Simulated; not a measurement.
# The 1T-SnSSe monolayer between two gates

Aim: charge, voltage and capacitance of the 1T-SnSSe monolayer in a field-effect set-up.

Main program and level: unnamed code; plane-wave DFT, PBE-D3(BJ), built-in PAW.

## (1) Starting point

The cell holds 3 atoms: 1 Se, 1 Sn and 1 S. Its edges and angles: a = 3.785 Å, b = 3.785 Å, c = 35.048 Å, α = 90.0°, β = 90.0°, γ = 120.0°. Vacuum lies along c.

## (2) Relaxation

The starting cell is a guess, so the in-plane lattice and the atoms are relaxed first, with the slab cut off from its images along the normal.

Contents of input.yaml:

```yaml
crystal:
  lattice:
    - [3.785, 0.0, 0.0]
    - [-1.8925, 3.2779061533, 0.0]
    - [0.0, 0.0, 35.0478710193]
  atoms:
    - { symbol: Se, position: [0.6666666667, 0.3333333333, 0.4707846588] }
    - { symbol: Sn, position: [0.0, 0.0, 0.5036951836] }
    - { symbol: S, position: [0.3333333333, 0.6666666667, 0.5292153412] }
  periodic: [true, true, false]
kpoints:
  mp_grid: { grid: [12, 12, 1] }
hamiltonian:
  xc: pbe
  dispersion: d3bj
scf:
  occupations: { method: fermi_dirac, width: 0.05 }
  convergence: { dr2_threshold: 1.0e-09 }
relax:
  f_tol: 0.004
  max_steps: 90
  cell: {}
output:
  write_potential: true
  write_density: true
  volumetric_format: npy
```

On the command line:

```
$ dft run input.yaml --threads 4 --pin off --max-ram 8192MiB --backend cpu --events-out ev --progress --plain --runs-dir out
```

Numbers of over 12 decimals in the logs are rounded to 6 here.

The program printed:

```text
Warning: relax.cell: scf.convergence.dr2_threshold = 1e-9 eV is looser than the 2.06681038817e-10 eV advised for a relaxation that steers and ends on the stress (1e-10 eV for each atom of the cell: 3, times the square of relax.cell.stress_2d_tol = 0.05 N/m over 12.0 Å (the atoms' height at the walk's start and 5 Å past either face), 4.150e-2 GPa, over a crystal's default 0.05). What an SCF threshold leaves in a stress goes as its square root, and in the free energy as the threshold itself, and one threshold admits the most on a small cell: [figures from the program's tests cut] Set scf.convergence.dr2_threshold to 2.06681038817e-10 eV or tighter. [rest of the remark cut]
Engine: dft, x86_64-unknown-linux-gnu
Pseudopotentials: kind: paw
Pseudopotential: Se, paw, valence charge 16, recommended cutoff 420 eV (normal), Se.paw
Pseudopotential: Sn, paw, valence charge 14, recommended cutoff 420 eV (normal), Sn.paw
Pseudopotential: S, paw, valence charge 6, recommended cutoff 420 eV (normal), S.paw
Functional definition: PBE
  parameter kappa = 0.804
  parameter beta = 0.066725
  exchange = pbe_x(kappa = kappa, mu = beta*pi^2/3)
  correlation = pbe_c(beta = beta)
Crystal: 3 atoms, lattice volume = 434.835 Å³
Basis set: ecut = 420 eV, 8565 PW (Γ), exchange–correlation on 54×54×480 points (8 copies of the dense FFT grid, shifted against one another)
Bands: 22, of which v1, the nominal top of the filled ones, is band 18 counted from 1 (17 counted from 0)
Symmetry: 6 space group operations
Space group: P3m1 (ITA 156), of the structure as read, at distance tolerance 7.6e-5 Å
k-points: 19 of 144 (time reversal used)
Non-local potential: Se, projectors of the file, l = 0: 2, l = 1: 2, l = 2: 3, l = 3: 1
Non-local potential: Sn, projectors of the file, l = 0: 2, l = 1: 2, l = 2: 2, l = 3: 2
Non-local potential: S, projectors of the file, l = 0: 2, l = 1: 2, l = 2: 2
PAW form: soft (Blöchl's): semilocal exchange-correlation on the pseudo side does not see the compensation charge
PAW one-centre angular grid: Se, 590 points (default); XC on 64 Gauss nodes
PAW one-centre angular grid: Sn, 590 points (default); XC on 64 Gauss nodes
PAW one-centre angular grid: S, 110 points (default); XC on 64 Gauss nodes
Initial density: superposition of atomic densities (neutral atoms: chi_scale 0, normalization atom), corrected by the library's trained network
Initial wavefunctions: pseudopotential atomic-orbital guess
Functional: x = pbe(κ = 0.804, μ = 0.219515), c = pbe(β = 0.066725)
SCF iter   1: F=—  HF=-12394.465400 eV  |F-HF|=—  |Δ(HF+E_count)|=         —  Δρ=1.80e-3  dr2=3.04e-2  ethr=1.77e-3  ⟨swp⟩=16.0  Hψ=3690  notcnv=0
preconditioner: auto → Resta (q_TF=auto, 1.801 Å⁻¹)  ε∞=1.4  [insulator: Δε(μ)=1.256 eV  Ē_g=10.665 eV  σ=0.050 eV  W_gap=1.00  n_scr=20 (ndim 8)  ℏωp=7.1 eV  f_vac=0.825  D(μ)=0.00/eV (n_scr^D=0)  ε∞_Penn≈1.4  vacuum switching on, ρ_ref=8.2e-3 e/Å³]
SCF iter   2: F=—  HF=-12394.457511 eV  |F-HF|=—  |Δ(HF+E_count)|=   7.89e-3  Δρ=6.89e-4  dr2=1.06e-2  ethr=8.44e-5  ⟨swp⟩=4.5  Hψ=1161  notcnv=0
SCF iter   3: F=—  HF=-12394.456703 eV  |F-HF|=—  |Δ(HF+E_count)|=   8.08e-4  Δρ=3.97e-4  dr2=4.27e-3  ethr=2.94e-5  ⟨swp⟩=3.7  Hψ=760  notcnv=0
SCF iter   4: F=—  HF=-12394.456334 eV  |F-HF|=—  |Δ(HF+E_count)|=   3.69e-4  Δρ=2.06e-4  dr2=5.30e-4  ethr=1.19e-5  ⟨swp⟩=2.3  Hψ=519  notcnv=0
SCF iter   5: F=—  HF=-12394.456473 eV  |F-HF|=—  |Δ(HF+E_count)|=   1.39e-4  Δρ=6.06e-5  dr2=3.14e-5  ethr=1.47e-6  ⟨swp⟩=3.6  Hψ=742  notcnv=0
SCF iter   6: F=—  HF=-12394.456515 eV  |F-HF|=—  |Δ(HF+E_count)|=   4.18e-5  Δρ=1.49e-5  dr2=8.30e-7  ethr=8.72e-8  ⟨swp⟩=3.5  Hψ=886  notcnv=0
SCF iter   7: F=—  HF=-12394.456540 eV  |F-HF|=—  |Δ(HF+E_count)|=   2.53e-5  Δρ=3.71e-6  dr2=9.47e-8  ethr=2.30e-9  ⟨swp⟩=3.5  Hψ=1009  notcnv=0
SCF iter   8: F=—  HF=-12394.456540 eV  |F-HF|=—  |Δ(HF+E_count)|=   2.39e-8  Δρ=1.20e-6  dr2=6.18e-9  ethr=2.63e-10  ⟨swp⟩=2.8  Hψ=869  notcnv=0
SCF iter   9: F=-12394.456540 eV  HF=-12394.456540 eV  |F-HF|=1.51e-9  |Δ(HF+E_count)|=   4.18e-9  Δρ=2.43e-7  dr2=2.08e-10  ethr=2.78e-12  ⟨swp⟩=14.0  Hψ=3572  notcnv=0
SCF 1 converged in 9 iterations: F = -12394.456540 eV  dr2 = 2.08e-10
  greatest PAW one-centre occupation: 1.000 electrons in one spin orbital (limit 2), on the Se atom at site 0 (counted from 0), in its partial waves of l = 2
relax step   1: F+E_penalty+E_count = -12394.45653991 eV  Δ(F+E_penalty+E_count) = +0.000e0 eV  max|allowed force component| = 5.180e0 eV/Å  Δτ_max = 0.0000 Å  P = +18.296 N/m  Ω = 434.835 Å³  fix = [c, alpha, beta]  reactions: c +0.000 N/m  (9 SCF iters, accepted)
Crystal: 3 atoms, lattice volume = 442.244 Å³
Basis set: ecut = 420 eV, 8613 PW (Γ), exchange–correlation on 54×54×480 points (8 copies of the dense FFT grid, shifted against one another)
Initial density: handed on by an earlier stage of this run
Initial wavefunctions: those handed on with the density
iter 1 solved again at ethr=3.17e-4 eV; its pass at ethr=3.10e-3 eV (dr2=1.14e-1 eV) is discarded
SCF iter   1: F=—  HF=-12396.182877 eV  |F-HF|=—  |Δ(HF+E_count)|=         —  Δρ=4.29e-3  dr2=1.12e-1  ethr=3.17e-4  ⟨swp⟩=2.2  Hψ=3566  notcnv=0
preconditioner: auto → Resta (q_TF=auto, 1.796 Å⁻¹)  ε∞=1.5  [insulator: Δε(μ)=1.499 eV  Ē_g=10.137 eV  σ=0.050 eV  W_gap=1.00  n_scr=20 (ndim 8)  ℏωp=7.1 eV  f_vac=0.818  D(μ)=0.00/eV (n_scr^D=0)  ε∞_Penn≈1.5  vacuum switching on, ρ_ref=7.5e-3 e/Å³]
SCF iter   2: F=—  HF=-12396.160599 eV  |F-HF|=—  |Δ(HF+E_count)|=   2.23e-2  Δρ=2.12e-3  dr2=3.03e-2  ethr=3.11e-4  ⟨swp⟩=4.3  Hψ=791  notcnv=0
SCF iter   3: F=—  HF=-12396.160081 eV  |F-HF|=—  |Δ(HF+E_count)|=   5.18e-4  Δρ=1.29e-3  dr2=2.94e-2  ethr=8.42e-5  ⟨swp⟩=4.1  Hψ=870  notcnv=0
SCF iter   4: F=—  HF=-12396.156389 eV  |F-HF|=—  |Δ(HF+E_count)|=   3.69e-3  Δρ=7.05e-4  dr2=1.66e-3  ethr=8.15e-5  ⟨swp⟩=3.2  Hψ=742  notcnv=0
SCF iter   5: F=—  HF=-12396.156426 eV  |F-HF|=—  |Δ(HF+E_count)|=   3.72e-5  Δρ=1.41e-4  dr2=6.04e-5  ethr=4.61e-6  ⟨swp⟩=3.3  Hψ=830  notcnv=0
SCF iter   6: F=—  HF=-12396.156412 eV  |F-HF|=—  |Δ(HF+E_count)|=   1.37e-5  Δρ=4.02e-5  dr2=4.36e-6  ethr=1.68e-7  ⟨swp⟩=2.8  Hψ=808  notcnv=0
SCF iter   7: F=—  HF=-12396.156416 eV  |F-HF|=—  |Δ(HF+E_count)|=   4.34e-6  Δρ=8.20e-6  dr2=1.26e-7  ethr=1.21e-8  ⟨swp⟩=3.1  Hψ=828  notcnv=0
SCF iter   8: F=—  HF=-12396.156436 eV  |F-HF|=—  |Δ(HF+E_count)|=   1.94e-5  Δρ=2.22e-6  dr2=1.39e-8  ethr=3.50e-10  ⟨swp⟩=3.0  Hψ=871  notcnv=0
SCF iter   9: F=—  HF=-12396.156436 eV  |F-HF|=—  |Δ(HF+E_count)|=   1.74e-8  Δρ=5.84e-7  dr2=1.28e-9  ethr=3.86e-11  ⟨swp⟩=3.1  Hψ=838  notcnv=0
[...]
SCF iter   5: F=—  HF=-12396.932620 eV  |F-HF|=—  |Δ(HF+E_count)|=   2.06e-4  Δρ=1.33e-4  dr2=9.17e-5  ethr=3.46e-6  ⟨swp⟩=3.6  Hψ=802  notcnv=0
SCF iter   6: F=—  HF=-12396.932581 eV  |F-HF|=—  |Δ(HF+E_count)|=   3.92e-5  Δρ=4.37e-5  dr2=6.53e-6  ethr=2.55e-7  ⟨swp⟩=3.1  Hψ=787  notcnv=0
SCF iter   7: F=—  HF=-12396.932580 eV  |F-HF|=—  |Δ(HF+E_count)|=   1.60e-6  Δρ=7.20e-6  dr2=2.40e-7  ethr=1.81e-8  ⟨swp⟩=3.4  Hψ=914  notcnv=0
SCF iter   8: F=—  HF=-12396.932604 eV  |F-HF|=—  |Δ(HF+E_count)|=   2.42e-5  Δρ=2.96e-6  dr2=3.46e-8  ethr=6.66e-10  ⟨swp⟩=3.0  Hψ=868  notcnv=0
SCF iter   9: F=—  HF=-12396.932604 eV  |F-HF|=—  |Δ(HF+E_count)|=   3.73e-8  Δρ=5.81e-7  dr2=1.71e-9  ethr=9.60e-11  ⟨swp⟩=4.0  Hψ=971  notcnv=0
SCF iter  10: F=-12396.932604 eV  HF=-12396.932604 eV  |F-HF|=2.69e-10  |Δ(HF+E_count)|=   1.20e-9  Δρ=1.70e-7  dr2=3.03e-10  ethr=2.78e-12  ⟨swp⟩=11.3  Hψ=2907  notcnv=0
SCF 3 converged in 10 iterations: F = -12396.932604 eV  dr2 = 3.03e-10
relax step   3: F+E_penalty+E_count = -12396.93260384 eV  Δ(F+E_penalty+E_count) = -7.762e-1 eV  max|allowed force component| = 1.357e0 eV/Å  Δτ_max = 0.1947 Å  P = +1.190 N/m  Ω = 441.005 Å³  energy of the carried Pulay correction = -4.609e-4 eV  fix = [c, alpha, beta]  reactions: c +0.000 N/m  (10 SCF iters, accepted)
[...]
relax step   4: F+E_penalty+E_count = -12397.06380741 eV  Δ(F+E_penalty+E_count) = -1.312e-1 eV  max|allowed force component| = 8.175e-1 eV/Å  Δτ_max = 0.2000 Å  P = -1.467 N/m  Ω = 433.549 Å³  energy of the carried Pulay correction = +9.682e-5 eV  fix = [c, alpha, beta]  reactions: c -0.000 N/m  (10 SCF iters, accepted)
[...]
relax step   5: F+E_penalty+E_count = -12397.10620382 eV  Δ(F+E_penalty+E_count) = -4.240e-2 eV  max|allowed force component| = 1.587e-1 eV/Å  Δτ_max = 0.0580 Å  P = -0.609 N/m  Ω = 431.604 Å³  energy of the carried Pulay correction = +2.439e-4 eV  fix = [c, alpha, beta]  reactions: c -0.000 N/m  (9 SCF iters, accepted)
[...]
relax step   6: F+E_penalty+E_count = -12397.10979550 eV  Δ(F+E_penalty+E_count) = -3.592e-3 eV  max|allowed force component| = 2.415e-2 eV/Å  Δτ_max = 0.0067 Å  P = -0.169 N/m  Ω = 427.930 Å³  energy of the carried Pulay correction = +5.236e-4 eV  fix = [c, alpha, beta]  reactions: c -0.000 N/m  (9 SCF iters, accepted)
[...]
relax step   7: F+E_penalty+E_count = -12397.11031009 eV  Δ(F+E_penalty+E_count) = -5.146e-4 eV  max|allowed force component| = 1.671e-2 eV/Å  Δτ_max = 0.0040 Å  P = -0.021 N/m  Ω = 426.170 Å³  energy of the carried Pulay correction = +6.583e-4 eV  fix = [c, alpha, beta]  reactions: c -0.000 N/m  (7 SCF iters, accepted)
[...]
relax step   8: F+E_penalty+E_count = -12397.11034475 eV  Δ(F+E_penalty+E_count) = -3.466e-5 eV  max|allowed force component| = 3.851e-4 eV/Å  Δτ_max = 0.0010 Å  P = -0.002 N/m  Ω = 425.920 Å³  energy of the carried Pulay correction = +6.775e-4 eV  fix = [c, alpha, beta]  reactions: c -0.000 N/m  (6 SCF iters, accepted)
Initial wavefunctions: pseudopotential atomic-orbital guess (no wavefunctions were taken with the density)
iter 1 solved again at ethr=4.48e-7 eV; its pass at ethr=3.10e-3 eV (dr2=1.61e-4 eV) is discarded
SCF iter   1: F=—  HF=-12397.110006 eV  |F-HF|=—  |Δ(HF+E_count)|=         —  Δρ=8.26e-6  dr2=4.67e-8  ethr=4.48e-7  ⟨swp⟩=5.5  Hψ=4978  notcnv=0
eigensolver tolerance schedule: the retry pair's looser diagonalisation over-reported the residual by 3451.19 of it (diagonalisation noise at 1.00 of the residual, at the tolerance the schedule requests for it); recorded, not acted on — ethr = c·dr2/N_el stays at c = 1.0e-1
preconditioner: auto → Resta (q_TF=auto, 1.807 Å⁻¹)  ε∞=1.6  [insulator: Δε(μ)=0.932 eV  Ē_g=9.495 eV  σ=0.050 eV  W_gap=1.00  n_scr=20 (ndim 8)  ℏωp=7.2 eV  f_vac=0.802  D(μ)=0.00/eV (n_scr^D=0)  ε∞_Penn≈1.6  vacuum switching on, ρ_ref=6.5e-3 e/Å³]
SCF iter   2: F=—  HF=-12397.110001 eV  |F-HF|=—  |Δ(HF+E_count)|=   4.88e-6  Δρ=4.18e-6  dr2=1.50e-8  ethr=1.30e-10  ⟨swp⟩=5.0  Hψ=1373  notcnv=0
SCF iter   3: F=—  HF=-12397.110001 eV  |F-HF|=—  |Δ(HF+E_count)|=   4.07e-8  Δρ=1.50e-6  dr2=4.24e-8  ethr=4.18e-11  ⟨swp⟩=3.1  Hψ=793  notcnv=0
SCF iter   4: F=—  HF=-12397.110001 eV  |F-HF|=—  |Δ(HF+E_count)|=   2.58e-9  Δρ=8.88e-7  dr2=1.47e-8  ethr=4.18e-11  ⟨swp⟩=2.5  Hψ=563  notcnv=0
SCF iter   5: F=-12397.110001 eV  HF=-12397.110001 eV  |F-HF|=7.08e-10  |Δ(HF+E_count)|=  9.55e-10  Δρ=4.27e-7  dr2=2.43e-10  ethr=2.78e-12  ⟨swp⟩=14.6  Hψ=3741  notcnv=0
SCF 9 converged in 5 iterations: F = -12397.110001 eV  dr2 = 2.43e-10
relax step   9: F+E_penalty+E_count = -12397.11000135 eV  Δ(F+E_penalty+E_count) = +3.434e-4 eV  max|allowed force component| = 4.100e-4 eV/Å  Δτ_max = 0.0000 Å  P = -0.023 N/m  Ω = 425.920 Å³  fix = [c, alpha, beta]  reactions: c -0.000 N/m  stress off target by 2.34e-2 N/m on what of the cell is left free  SCF on the basis re-selected at this cell (its energy is not comparable with the rows above)  (5 SCF iters)
basis re-selected at this cell: Δ(F+E_penalty+E_count) = +3.434e-4 eV, ΔP = -0.021 N/m vs the last step (what re-selecting the basis moved, of the pressure what is left beyond the Pulay correction that the steps carried, after the strain that the cell walked since its last selection, with what the two solves' SCF thresholds leave and, on support functions, any second-order correction that the steps lacked; it is no m [...]
SCF converged after 5 iterations
Free energy (F): -12397.110001 eV
Harris-Foulkes:  -12397.110001 eV  (|F-HF|=7.08e-10)
Internal energy: -12397.109994 eV  (E = F + TS)
E sigma→0 (E₀):  -12397.109998 eV
Entropy (-TS):   -0.000007 eV (-0.002 meV/atom)
Fermi energy:    -5.661975 eV
--- Per-component energies (eV) ---
  E_band       = -979.636221
  E_kinetic    = 411.825543
  E_local      = -74271.636008  (includes V_loc(G=0)·N_el)
  E_nonlocal   = -597.863890
  E_hartree    = 36953.590457
  E_xc         = -581.771308
  E_vxc        = -279.336840  (∫ρ·V_xc dr)
  E_paw        = -6653.420009  (= ΣΔE_a)
  E_vpaw       = -149.806189  (= ΣTr[D̂ρ^β])
  E_aug_tail   = -0.000597  (compensation charges beyond the density's cutoff)
  E_ewald      = 32342.892052
  E_disp       = -0.726233  (pairwise vdW)
  E_smearing   = -0.000007  (= −TS)
  E_closure    = 0.000000  (closes the sum)
  Σ components = -12397.110001   (vs F -12397.110001, Δ=0.00e0)
--- Forces (eV/Å), atoms counted from 1 ---
  atom   1  Se     0.00000000     0.00000000    -0.00031161
  atom   2  Sn     0.00000000     0.00000000     0.00041029
  atom   3  S      0.00000000    -0.00000000    -0.00009776
  max |Σ_I F_I| component: 9.14e-7 eV/Å
--- 2D stress c σ (N/m, compression-positive) ---
       -0.023414      -0.000000      -0.000000
       -0.000000      -0.023414       0.000000
       -0.000000       0.000000      -0.000000
  P = ½ c Tr σ = -0.0234 N/m
--- Band table (eV; the first three rows and the last of 19) ---
  k-point 0: bands = [... 14 lower, -7.0830, -7.0830, -6.1492, -6.1492, -4.4180, -2.8284, -1.3191, -1.3191]
  k-point 1: bands = [... 14 lower, -7.3386, -7.2347, -6.6019, -6.1625, -4.0815, -2.3994, -1.4843, -1.1534]
  k-point 2: bands = [... 14 lower, -7.5856, -7.4540, -7.2103, -6.2301, -3.8155, -2.0886, -1.0509, -0.7649]
  k-point 18: bands = [... 14 lower, -9.8253, -9.5502, -7.1941, -7.0446, -4.1649, -0.7555, -0.6485, 0.6047]
  the weakly bound empty levels are not read free of the cell's end (no_gap_told)
--- Relaxed structure (8 steps of the walk, 8 accepted, 1 SCFs on fresh bases) ---
  F+E_penalty+E_count = -12397.11000135 eV   max|allowed force component| = 4.100e-4 eV/Å   (the final SCF, on the basis selected at the relaxed cell)
  cell:  # Å, volume = 425.9198 Å³
    - [3.746000, -2.8865881612897317e-18, 0]
    - [-1.873000, 3.244131, 0]
    - [0, 0, 35.0478710193]
  atoms:
    - { symbol: Se, position: [0.666667, 0.333333, 0.456495] }
    - { symbol: Sn, position: [6.619532064175502e-19, 0, 0.502729] }
    - { symbol: S, position: [0.333333, 0.666667, 0.544471] }
```

The job ended after 45 s (4 threads of AMD EPYC 7R13 (Zen 3), shared host; peak memory 0.86 GiB; 2.8 min of CPU time).

Relaxation path:

| step | energy less that of the first step (eV) | largest force component (eV/Å) | volume (Å³) |
| --- | --- | --- | --- |
| 1 | 0.0000 | 5.1798 | 434.83 |
| 2 | -1.6999 | 3.3378 | 442.24 |
| 3 | -2.4761 | 1.3570 | 441.00 |
| 4 | -2.6073 | 0.8175 | 433.55 |
| 5 | -2.6497 | 0.1587 | 431.60 |
| 6 | -2.6533 | 0.0241 | 427.93 |
| 7 | -2.6538 | 0.0167 | 426.17 |
| 8 | -2.6538 | 0.0004 | 425.92 |
| 9* | -2.6535 | 0.0004 | 425.92 |

Relaxation steps marked * repeat the geometry before them on a plane-wave basis chosen anew for their cell, so energy and pressure can jump there.

Forces are held to the 6 operations that the run works with; a distortion that breaks them can't arise in this run.

| cell as run | before | after | change |
| --- | --- | --- | --- |
| a (Å) | 3.785 | 3.746 | -1.0 % |
| b (Å) | 3.785 | 3.746 | -1.0 % |

The atoms that moved most (Å, along periodic axes as changes of fractional coordinates times the final cell, across vacuum about the mean position):

| atom | dx | dy | dz | length |
| --- | --- | --- | --- | --- |
| S3 | 0.000 | 0.000 | 0.535 | 0.535 |
| Se1 | 0.000 | 0.000 | -0.501 | 0.501 |
| Sn2 | 0.000 | 0.000 | -0.034 | 0.034 |

The relaxed structure:

```cif
data_structure
_symmetry_space_group_name_H-M 'P 1'
_symmetry_Int_Tables_number 1
_cell_length_a 3.7460
_cell_length_b 3.7460
_cell_length_c 35.0479
_cell_angle_alpha 90.000
_cell_angle_beta 90.000
_cell_angle_gamma 120.000
_cell_volume 425.92
loop_
_atom_site_label
_atom_site_type_symbol
_atom_site_fract_x
_atom_site_fract_y
_atom_site_fract_z
_atom_site_occupancy
Se1 Se 0.66667 0.33333 0.45650 1
Sn2 Sn 0.00000 0.00000 0.50273 1
S3 S 0.33333 0.66667 0.54447 1
```

The lattice constant a goes from 3.785 to 3.746 Å.

[end of part 1 of 4]

[Logs are printed without paths, hosts, clocks, repeated set-up lines and the standing remarks that a program may print on its own settings, such as how far it seeks lower states.]

[Hosts, paths, dates, database ids (printed as entryN), source tags and the programs' standing remarks are cut or masked in the printed files.]

[Maps of the electrostatic potential energy from the program leave out the sawtooth potential of an applied field or a dipole correction, so their vacuum need not be flat; planar profiles and work functions include it.]
